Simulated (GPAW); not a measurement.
Computed results, one entry a study.

**Near-edge structure at the Si K edge of diamond-type (Si)₁₋ₓ(Ge)ₓ at x = 0.25**

The cell holds 16 atoms: 4 Ge and 12 Si. Cell: a = 7.761 Å, b = 7.761 Å, c = 7.761 Å, α = 60.0°, β = 60.0°, γ = 60.0°. 16-atom diamond-type cell, 4 of 16 Si sites taken by Ge at random, lattice constants typed for the ends and interpolated (Vegard), atoms relaxed.

```yaml
method: X-ray absorption from dipole matrix elements to empty bands, plane-wave PAW PBE (and 2 further levels or steps)
program: GPAW 26.7.0
settings_of_one_run: absorber element Si, edge K, core hole XCH, cutoff 400 eV, 3×3×3 k-mesh, smearing width 0.04 eV, charge keyword -1 e, hole distance 7.761 Å, k mesh spectrum 4×4×4, empty bands 169, core width tabulated 0.48 eV
cost: 6 runs, 12 min in all on 4 MPI ranks of Intel Xeon Platinum 8259CL at 2.50GHz (Skylake/Cascade Lake), shared host (the runs of this entry)
absorber_and_edge: Si K, atom 3 of the ground-state input (counted from 1)
surroundings: 1 Si at 2.35 Å, 1 Si at 2.36 Å, 1 Si at 2.37 Å and 1 Ge at 2.40 Å (tetrahedral)
highest_intensity_below_16_ev: 3.7 eV above the zero, height 1.81
photon_energy_of_the_zero_with_the_added_terms: 1836.7 eV (raw 1851.7 eV; uncertain by a few eV)
```

The Si K edge of atom 3, with 1 Si at 2.35 Å, 1 Si at 2.36 Å, 1 Si at 2.37 Å and 1 Ge at 2.40 Å (tetrahedral), has its highest intensity of the first 16 eV at 3.7 eV above the zero, near 1840 eV in photon energy (uncertain by a few eV), 1.8 times the mean level of the first 20 eV (Gaussian full width 0.9 eV up to 4 eV, rising linearly to 3.5 eV at 25 eV). The mesh is coarse (0.25 Å⁻¹ between points), so small maxima may be mesh ripples.

[Logs are printed without paths, hosts, clocks, repeated set-up lines and the standing remarks that a program may print on its own settings, such as how far it seeks lower states.]

[Hosts, paths, dates, database ids (printed as entryN), source tags and the programs' standing remarks are cut or masked in the printed files.]

[Lists of maxima count a maximum above −3 eV only where it reaches 4 % of the highest in the window and stands out from its surroundings by 2 % of it (1.5 % where it reaches 55 %); shoulders and weaker maxima are passed over, and of the rest the first, up to two pre-edge ones and the few strongest are named.]
